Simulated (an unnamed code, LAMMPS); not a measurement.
# Structural relaxation of amorphous ZrO2 at 5.04 g/cm^3 (84 atoms), part 3 of 4

How does amorphous ZrO2 at 5.04 g/cm^3 (84 atoms) relax, and what do bonds, charges and levels look like afterwards?

unnamed code; Kohn-Sham DFT, PBE, PAW (set soft_2), plane waves.

The cell: 28 Zr and 56 O. The quench rate of 50 K/ps is many orders above laboratory rates. The network of bonds at the start is that of the classical potential that made the cell. Only the Γ point is sampled in the main run, in a cell whose shortest periodic width is 10 Å.

So far. Step 4 (Relaxation): The relaxation changed the energy by -25.4 meV/atom, and atoms moved by 0.27 Å r.m.s., 0.71 Å at most.

**6. Single point at the relaxed geometry**

One more single point at the end of the walk gives the fuller output and checks the residual forces.

input.yaml reads:

```yaml
crystal:
  lattice:
    - [10.4337, 0.0, 0.0]
    - [0.0, 10.4337, 0.0]
    - [0.0, 0.0, 10.4337]
  atoms:
    - { symbol: Zr, position: [0.98811, 0.288, 0.70758] }
    - { symbol: Zr, position: [0.93796, 0.95628, 0.39017] }
    - { symbol: Zr, position: [0.72843, 0.04024, 0.86773] }
    - { symbol: Zr, position: [0.435, 0.03535, 0.76385] }
    - { symbol: Zr, position: [0.22625, 0.44909, 0.34489] }
    - { symbol: Zr, position: [0.61304, 0.50243, 0.29298] }
    - { symbol: Zr, position: [0.37247, 0.12579, 0.13793] }
    - { symbol: Zr, position: [0.41156, 0.6599, 0.49083] }
    - { symbol: Zr, position: [0.72094, 0.74225, 0.48964] }
    - { symbol: Zr, position: [0.66956, 0.48344, 0.68677] }
    - { symbol: Zr, position: [0.93131, 0.31447, 0.33112] }
    - { symbol: Zr, position: [0.49305, 0.73374, 0.83484] }
    - { symbol: Zr, position: [0.6712, 0.79834, 0.15928] }
    - { symbol: Zr, position: [0.25916, 0.43961, 0.68203] }
    - { symbol: Zr, position: [0.44716, 0.97054, 0.40333] }
    - { symbol: Zr, position: [0.69975, 0.09805, 0.23152] }
    - { symbol: Zr, position: [0.16957, 0.74402, 0.86381] }
    - { symbol: Zr, position: [0.67967, 0.21235, 0.54848] }
    - { symbol: Zr, position: [0.52228, 0.33065, 0.98258] }
    - { symbol: Zr, position: [0.15286, 0.35088, 0.03132] }
    - { symbol: Zr, position: [0.8135, 0.68955, 0.89368] }
    - { symbol: Zr, position: [0.98351, 0.93455, 0.6994] }
    - { symbol: Zr, position: [0.20817, 0.16242, 0.50818] }
    - { symbol: Zr, position: [0.02562, 0.632, 0.53335] }
    - { symbol: Zr, position: [0.32745, 0.7434, 0.16287] }
    - { symbol: Zr, position: [0.82794, 0.36733, 0.01171] }
    - { symbol: Zr, position: [0.00576, 0.64716, 0.19513] }
    - { symbol: Zr, position: [0.11051, 0.9772, 0.06479] }
    - { symbol: O, position: [0.63258, 0.72497, 0.97896] }
    - { symbol: O, position: [0.35102, 0.33276, 0.09418] }
    - { symbol: O, position: [0.00658, 0.00048, 0.21902] }
    - { symbol: O, position: [0.8526, 0.72287, 0.09185] }
    - { symbol: O, position: [0.22413, 0.58226, 0.49821] }
    - { symbol: O, position: [0.74159, 0.37751, 0.36621] }
    - { symbol: O, position: [0.1819, 0.23135, 0.69689] }
    - { symbol: O, position: [0.51125, 0.68737, 0.19494] }
    - { symbol: O, position: [0.56258, 0.34616, 0.59164] }
    - { symbol: O, position: [0.34644, 0.86249, 0.77872] }
    - { symbol: O, position: [0.72936, 0.98649, 0.06402] }
    - { symbol: O, position: [0.70394, 0.23364, 0.93121] }
    - { symbol: O, position: [0.31136, 0.10452, 0.32802] }
    - { symbol: O, position: [0.62126, 0.09945, 0.69885] }
    - { symbol: O, position: [0.58834, 0.10908, 0.40779] }
    - { symbol: O, position: [0.79243, 0.49726, 0.86009] }
    - { symbol: O, position: [0.18348, 0.15676, 0.04346] }
    - { symbol: O, position: [0.52376, 0.95616, 0.21973] }
    - { symbol: O, position: [0.5386, 0.82469, 0.51091] }
    - { symbol: O, position: [0.73177, 0.65634, 0.30585] }
    - { symbol: O, position: [0.89912, 0.10794, 0.74866] }
    - { symbol: O, position: [0.80771, 0.33781, 0.64277] }
    - { symbol: O, position: [0.09169, 0.76274, 0.67141] }
    - { symbol: O, position: [0.01759, 0.50572, 0.36644] }
    - { symbol: O, position: [0.09557, 0.92763, 0.87267] }
    - { symbol: O, position: [0.00886, 0.65637, 0.89031] }
    - { symbol: O, position: [0.41936, 0.51019, 0.34865] }
    - { symbol: O, position: [0.20762, 0.58629, 0.20046] }
    - { symbol: O, position: [0.59669, 0.58123, 0.50186] }
    - { symbol: O, position: [0.12546, 0.31348, 0.24733] }
    - { symbol: O, position: [0.97547, 0.46675, 0.10942] }
    - { symbol: O, position: [0.07155, 0.00844, 0.53113] }
    - { symbol: O, position: [0.36415, 0.05451, 0.57667] }
    - { symbol: O, position: [0.43343, 0.15241, 0.91942] }
    - { symbol: O, position: [0.07063, 0.4717, 0.66284] }
    - { symbol: O, position: [0.29753, 0.94037, 0.10493] }
    - { symbol: O, position: [0.2889, 0.33958, 0.50175] }
    - { symbol: O, position: [0.99365, 0.30642, 0.90921] }
    - { symbol: O, position: [0.23354, 0.43478, 0.87363] }
    - { symbol: O, position: [0.33506, 0.80023, 0.36214] }
    - { symbol: O, position: [0.99712, 0.75497, 0.36755] }
    - { symbol: O, position: [0.02922, 0.26131, 0.49556] }
    - { symbol: O, position: [0.6579, 0.68187, 0.73264] }
    - { symbol: O, position: [0.53624, 0.44643, 0.83356] }
    - { symbol: O, position: [0.65108, 0.43817, 0.10356] }
    - { symbol: O, position: [0.57008, 0.92156, 0.8469] }
    - { symbol: O, position: [0.83665, 0.13474, 0.39542] }
    - { symbol: O, position: [0.83743, 0.87652, 0.82593] }
    - { symbol: O, position: [0.84325, 0.23606, 0.16555] }
    - { symbol: O, position: [0.85419, 0.87361, 0.56154] }
    - { symbol: O, position: [0.34328, 0.69439, 0.96654] }
    - { symbol: O, position: [0.84101, 0.60718, 0.57501] }
    - { symbol: O, position: [0.38258, 0.61139, 0.68523] }
    - { symbol: O, position: [0.75557, 0.90173, 0.32046] }
    - { symbol: O, position: [0.12179, 0.77656, 0.0873] }
    - { symbol: O, position: [0.55189, 0.20095, 0.1556] }
kpoints:
  mp_grid: { grid: [1, 1, 1] }
hamiltonian:
  xc: pbe
scf:
  occupations: { method: fermi_dirac, width: 0.025 }
output:
  forces: true
  stress: true
  populations: true
  dos:
    method: { smearing: { sigma: 0.08 } }
    de: 0.05
    projected: { site_lists: { O: [O], Zr: [Zr] } }
  eigenvalues: true
  write_density: true
  write_potential: true
  volumetric_format: npy
```

On the command line:

```console
$ dft run input.yaml --threads 4 --pin off --max-ram 8192MiB --backend cpu --events-out ev --progress --plain --runs-dir out
```

Numbers of over 12 decimals in the logs are rounded to 6 here.

The log of the run:

```text
[...]
Crystal: 84 atoms, lattice volume = 1135.834 Å³
Basis set: ecut = 420 eV, 22119 PW (Γ), exchange–correlation on 144×144×144 points (8 copies of the dense FFT grid, shifted against one another)
Bands: 420, of which v1, the nominal top of the filled ones, is band 336 counted from 1 (335 counted from 0)
Symmetry: 1 space group operations
[...]
k-points: 1
[...]
SCF iter   1: F=—  HF=-149058.039280 eV  |F-HF|=—  |Δ(HF+E_count)|=         —  Δρ=4.02e-3  dr2=1.78e-1  ethr=1.77e-3  ⟨swp⟩=5.0  Hψ=1535  notcnv=0  defer=46
[...]
SCF iter  10: F=-149058.024614 eV  HF=-149058.024614 eV  |F-HF|=3.17e-9  |Δ(HF+E_count)|=   1.72e-7  Δρ=1.70e-6  dr2=3.56e-8  ethr=1.49e-11  ⟨swp⟩=15.0  Hψ=3108  notcnv=0
SCF 1 converged in 10 iterations: F = -149058.024614 eV  dr2 = 3.56e-8
[...]
SCF converged after 10 iterations
Free energy (F): -149058.024614 eV
[...]
Internal energy: -149058.024614 eV  (E = F + TS)
E sigma→0 (E₀):  -149058.024614 eV
Fermi energy:    10.121052 eV
[...]
--- Forces (eV/Å), atoms counted from 1 ---
  atom   1  Zr     0.00728620    -0.00320112     0.00104176
  atom   2  Zr     0.00667958     0.03561340    -0.01343503
  atom   3  Zr     0.00115593     0.00443334    -0.00410157
  atom   4  Zr    -0.01452432     0.01774653    -0.00659350
  atom   5  Zr    -0.00520515    -0.01779957    -0.00650884
  atom   6  Zr    -0.00059758    -0.01711774    -0.01354487
  atom   7  Zr    -0.00422586    -0.00515885    -0.00839558
  atom   8  Zr    -0.00030696    -0.00874654    -0.00436485
  atom   9  Zr    -0.00275360     0.00672085    -0.01256008
  atom  10  Zr    -0.00606400    -0.03347539     0.00691294
  atom  11  Zr     0.00228930    -0.00878547    -0.00116191
  atom  12  Zr    -0.01216226     0.00709469     0.00399671
  atom  13  Zr    -0.00901583     0.00008988     0.00618998
  atom  14  Zr     0.00561328    -0.02360179     0.00815907
[...]
atom  83  O     -0.00419143    -0.01151277     0.00339102
  atom  84  O      0.01351902     0.00230414     0.00792001
  max |Σ_I F_I| component: 5.14e-6 eV/Å
--- Stress (GPa, compression-positive) ---
       -3.551127       0.198281       0.837229
        0.198281      -1.528468       0.179986
        0.837229       0.179986      -5.415591
  P = ⅓ Tr σ = -3.4984 GPa (-34.984 kbar)
--- Band table (eV) ---
[...]
--- Löwdin populations: 84 sites ---
  site symbol       q [e]
     0     Zr     10.5047
     1     Zr     10.5861
     2     Zr     10.4894
[...]
83      O      6.6427
  spilling = 0.004386 (of n_electrons = 672.000000)
```

The job ended after 19 s (4 threads of Arm Neoverse V2, shared host; peak memory 1.6 GiB).

Read from the output:

```yaml
free_energy: -149058.0246 eV
free_energy_per_atom: -1774.5003 eV/atom
scf_cycles: 10
pressure: -3.498 GPa
r_m_s_force_component: 0.00833 eV/Å
longest_force: 0.03864 eV/Å
fermi_energy: 10.12 eV
spacing_of_highest_filled_and_lowest_empty_level: 3.576 eV
spilling_of_the_projection: 0.004386
```

Löwdin charges by element and coordination (they lack the spilled electrons, 0.035 e an atom on average):

| element | coordination | atoms | mean charge (e) | spread | least | most |
| --- | --- | --- | --- | --- | --- | --- |
| O | all | 56 | -0.678 | 0.0305 | -0.72 | -0.589 |
| O | 2 | 5 | -0.633 | 0.0266 | -0.664 | -0.589 |
| O | 3 | 42 | -0.679 | 0.0276 | -0.72 | -0.602 |
| O | 4 | 9 | -0.698 | 0.0185 | -0.715 | -0.663 |
| Zr | all | 28 | 1.46 | 0.0252 | 1.41 | 1.51 |
| Zr | 5 | 2 | 1.46 | 0.0084 | 1.46 | 1.47 |
| Zr | 6 | 20 | 1.46 | 0.0294 | 1.41 | 1.51 |
| Zr | 7 | 6 | 1.46 | 0.0079 | 1.45 | 1.47 |

States in the cell by windows of 1 eV, zero at the Fermi level; the larger projections on atomic orbitals stand beside the total:

| from (eV) | to (eV) | total | O p | Zr d |
| --- | --- | --- | --- | --- |
| -10 | -7 | 0.0 | 0.0 | 0.0 |
| -7 | -6 | 13.7 | 9.4 | 3.6 |
| -6 | -5 | 78.3 | 54.9 | 20.0 |
| -5 | -4 | 73.0 | 56.0 | 13.4 |
| -4 | -3 | 80.2 | 68.5 | 8.5 |
| -3 | -2 | 80.4 | 73.6 | 4.7 |
| -2 | -1 | 10.3 | 9.7 | 0.5 |
| -1 | 1 | 0.0 | 0.0 | 0.0 |
| 1 | 2 | 7.9 | 0.8 | 6.6 |
| 2 | 3 | 58.2 | 6.2 | 48.5 |
| 3 | 4 | 72.2 | 10.6 | 56.1 |

Between -26 and -10 eV lie 112 more states.

The stored curve holds about 448 of the 672 electrons; the rest, give or take the few that broadening carries across the Fermi level, lie in deeper levels below its range.

The levels nearest the highest filled one (over half full), pooled over k-points and spins:

| level less the highest filled one (eV) | occupation |
| --- | --- |
| -0.213 | 2 |
| -0.161 | 2 |
| -0.110 | 2 |
| -0.0549 | 2 |
| -0.0096 | 2 |
| 0 | 2 |
| 3.58 | 0 |
| 3.61 | 0 |
| 3.71 | 0 |
| 3.80 | 0 |
| 3.83 | 0 |
| 3.87 | 0 |

Electrostatic potential energy in the bc plane at fractional x = 0.007, with atoms of Zr and O within 0.2 Å of it. With pseudopotentials it is smooth inside the atoms' cores, unlike the true potential.

Values in eV, 13 rows by 16 columns, each cell a mean:
```
 10  12  14  14  -8 -12  11  14  15  12  -4   7  14  14  12  10
 13  14  14  13 -13 -17  12  15  15   5 -32  -9  12  13  12  12
  8  13  12   5  -9  -3   9  14  15  15  11  13  12   8  -1  -3
 -8  10   9 -16 -49 -39   2  10  14  14  14  14  11  -1 -41 -46
 -1  11  10  -4 -28 -18   6   4   8   5   1   8  10   3 -25 -30
  5  13  14   8  -1   9  13  13   4 -32 -44 -13   9  11   8   5
  4  13  14  -6 -29   5  14  13   5 -28 -40 -10   9  12   8   3
 -3  10  13   9  -1   3   9  -2 -14   4   4  -6 -14   7  -6 -21
  1  11  12   7  -9 -15   3  -9 -24   6   8 -10 -23   6   0 -10
-17  11  14  10   3   0   8  12   8 -11 -30 -11   8  13  11  -9
-20  11  15  14  12  12  12   5   5 -30 -51 -31   6  13  13 -10
  5  11  14  14  12  11   5 -25  -4   0 -13   0  11  13   9   3
  3  10  13  14  12  10  10   8  13  13  12  13  14  13   8   2
```
Columns run along b (10.4 Å; values clipped at the 3rd and 97th percentile), rows up along c (10.4 Å). Atoms in or near the plane, at fractional coordinates: Zr at (0.29, 0.71), Zr at (0.63, 0.53), Zr at (0.65, 0.20), O at (0.00, 0.22), O at (0.51, 0.37), O at (0.66, 0.89), O at (0.31, 0.91), O at (0.75, 0.37).

Valence density in the bc plane at fractional x = 0.007, with atoms of Zr and O within 0.2 Å of it. It is the smooth field of the valence electrons, not physical close to the nuclei.

Values in e/Å³, 13 rows by 16 columns, each cell a mean:
```
0.1 0.0 0.0 0.2 2.2 2.5 0.3 0.1 0.1 0.4 1.8 0.8 0.1 0.1 0.1 0.1
0.1 0.0 0.0 0.3 2.7 3.0 0.4 0.0 0.1 1.0 5.1 2.2 0.2 0.1 0.3 0.3
0.2 0.1 0.1 0.3 1.0 0.7 0.1 0.0 0.0 0.2 0.5 0.3 0.1 0.1 0.5 0.6
0.7 0.2 0.2 1.2 3.7 2.8 0.5 0.5 0.3 0.1 0.1 0.2 0.3 0.5 2.9 3.4
0.5 0.1 0.1 0.5 2.1 1.4 0.4 1.0 0.6 0.3 0.4 0.3 0.4 0.4 1.8 2.2
0.8 0.2 0.1 0.6 1.2 0.4 0.1 0.2 0.3 2.3 3.2 1.1 0.1 0.1 0.2 0.6
0.9 0.2 0.2 1.9 4.4 0.9 0.1 0.1 0.3 2.1 2.9 1.0 0.2 0.1 0.2 0.6
0.6 0.1 0.1 0.4 1.0 0.5 0.2 1.5 2.8 0.7 0.4 1.7 2.8 0.5 0.6 1.5
0.5 0.1 0.0 0.1 0.8 1.1 0.4 2.2 3.8 0.7 0.3 2.2 3.8 0.7 0.4 1.0
3.1 0.4 0.0 0.1 0.3 0.5 0.2 0.2 0.4 1.0 2.2 1.2 0.3 0.1 0.2 2.2
3.4 0.5 0.0 0.0 0.1 0.1 0.3 0.9 0.6 2.2 3.8 2.2 0.2 0.1 0.2 2.3
0.3 0.1 0.0 0.0 0.0 0.1 0.9 3.7 1.6 0.5 1.1 0.5 0.2 0.1 0.1 0.4
0.2 0.0 0.0 0.0 0.1 0.2 0.3 0.6 0.3 0.1 0.1 0.1 0.1 0.1 0.1 0.2
```
Columns run along b (10.4 Å), rows up along c (10.4 Å). Atoms in or near the plane, at fractional coordinates: Zr at (0.29, 0.71), Zr at (0.63, 0.53), Zr at (0.65, 0.20), O at (0.00, 0.22), O at (0.51, 0.37), O at (0.66, 0.89), O at (0.31, 0.91), O at (0.75, 0.37).

Mean Löwdin charges: O -0.68, Zr +1.46 e (they miss 0.44 % of the electrons, so they add up to more than the cell's charge). The largest share in the top eV of filled states is O p (93 % of the projected weight), and in the lowest eV of empty states Zr d (86 % of the projected weight).

Local excerpt of 9 atoms (numbers count through the whole input) about O31, which has 2 bonded neighbours where the commonest count for O is 3; x, y, z are measured from there.

| atom | x | y | z | distance (Å) | bonds | Löwdin charge (e) |
| --- | --- | --- | --- | --- | --- | --- |
| O31 | 0.00 | 0.00 | 0.00 | 0.00 | 2 | -0.64 |
| Zr28 | 1.08 | -0.24 | -1.61 | 1.96 | 5 | 1.46 |
| Zr2 | -0.72 | -0.46 | 1.79 | 1.98 | 6 | 1.41 |
| O75 | -1.77 | 1.40 | 1.84 | 2.91 | 4 | -0.71 |
| O83 | 1.20 | -2.34 | -1.37 | 2.97 | 4 | -0.69 |
| O69 | -0.10 | -2.56 | 1.55 | 3.00 | 3 | -0.72 |
| O82 | -2.62 | -1.03 | 1.06 | 3.01 | 4 | -0.71 |
| O77 | -1.70 | 2.46 | -0.56 | 3.04 | 3 | -0.69 |
| O45 | 1.85 | 1.63 | -1.83 | 3.07 | 3 | -0.64 |

The column of bonds counts only the pairs O-Zr within 2.88 Å; other neighbours, such as metal atoms beside each other in a compound, aren't counted, and periodic images can show an atom twice.

**7. K-mesh 2×2×2**

Large cells are often run on few k-points; this run checks whether the reference had enough.

Edit input.yaml of step 6 so:

```diff
@@ -8,3 +8,3 @@
 kpoints:
-  mp_grid: { grid: [1, 1, 1] }
+  mp_grid: { grid: [2, 2, 2] }
 hamiltonian:
@@ -22,4 +22 @@
   eigenvalues: true
-  write_density: true
-  write_potential: true
-  volumetric_format: npy
```

The log of the run:

```text
[...]
Crystal: 84 atoms, lattice volume = 1135.834 Å³
Basis set: ecut = 420 eV, 22119 PW (Γ), exchange–correlation on 144×144×144 points (8 copies of the dense FFT grid, shifted against one another)
Bands: 420, of which v1, the nominal top of the filled ones, is band 336 counted from 1 (335 counted from 0)
Symmetry: 1 space group operations
[...]
k-points: 8
[...]
SCF iter   1: F=—  HF=-149058.120292 eV  |F-HF|=—  |Δ(HF+E_count)|=         —  Δρ=4.02e-3  dr2=1.77e-1  ethr=1.77e-3  ⟨swp⟩=4.6  Hψ=12278  notcnv=0  defer=361
[...]
SCF iter   9: F=—  HF=-149058.104918 eV  |F-HF|=—  |Δ(HF+E_count)|=   3.32e-7  Δρ=2.87e-6  dr2=1.12e-7  ethr=2.95e-10  ⟨swp⟩=2.0  Hψ=4460  notcnv=0  defer=616
SCF iter  10: F=-149058.104918 eV  HF=-149058.104918 eV  |F-HF|=3.38e-9  |Δ(HF+E_count)|=   1.62e-7  Δρ=1.67e-6  dr2=3.44e-8  ethr=1.49e-11  ⟨swp⟩=10.2  Hψ=13619  notcnv=0
SCF 1 converged in 10 iterations: F = -149058.104918 eV  dr2 = 3.44e-8
[...]
SCF converged after 10 iterations
Free energy (F): -149058.104918 eV
[...]
Internal energy: -149058.104918 eV  (E = F + TS)
E sigma→0 (E₀):  -149058.104918 eV
Fermi energy:    10.127256 eV
[...]
Σ components = -149058.104918   (vs F -149058.104918, Δ=0.00e0)
--- Forces (eV/Å), atoms counted from 1 ---
  atom   1  Zr    -0.01793841    -0.00616392     0.00137802
  atom   2  Zr    -0.02588334    -0.00392960    -0.02615881
  atom   3  Zr     0.00265555     0.03014081    -0.01152073
  atom   4  Zr    -0.01335111     0.02141967    -0.01267947
[...]
atom  84  O      0.02548933     0.00196409    -0.00524215
  max |Σ_I F_I| component: 1.60e-5 eV/Å
--- Stress (GPa, compression-positive) ---
       -3.523791       0.210964       0.839202
        0.210964      -1.555527       0.189617
        0.839202       0.189617      -5.383568
  P = ⅓ Tr σ = -3.4876 GPa (-34.876 kbar)
--- Band table (eV; the first three rows and the last of 8) ---
[...]
--- Löwdin populations: 84 sites ---
  site symbol       q [e]
     0     Zr     10.5025
     1     Zr     10.5849
     2     Zr     10.4891
[...]
83      O      6.6431
  spilling = 0.004401 (of n_electrons = 672.000000)
```

Run time: 2.8 min. Hardware: 4 threads; peak memory 6.1 GiB.

The program notes that it cut back its work space to fit the memory limit.

Geometry and reference: those of the single point at the relaxed geometry.

Forces differ from those of the single point at the relaxed geometry by 18 meV/Å r.m.s.; the energy by -0.96 meV/atom and the gap by -0.094 eV. It took 2.8 min and 10 cycles; the reference's time can't be set against it, since the two runs asked for unlike analyses.

(Part 3 of 4 ends here.)

[Logs are printed without paths, hosts, clocks, repeated set-up lines and the standing remarks that a program may print on its own settings, such as how far it seeks lower states.]

[Hosts, paths, dates, database ids (printed as entryN), source tags and the programs' standing remarks are cut or masked in the printed files.]
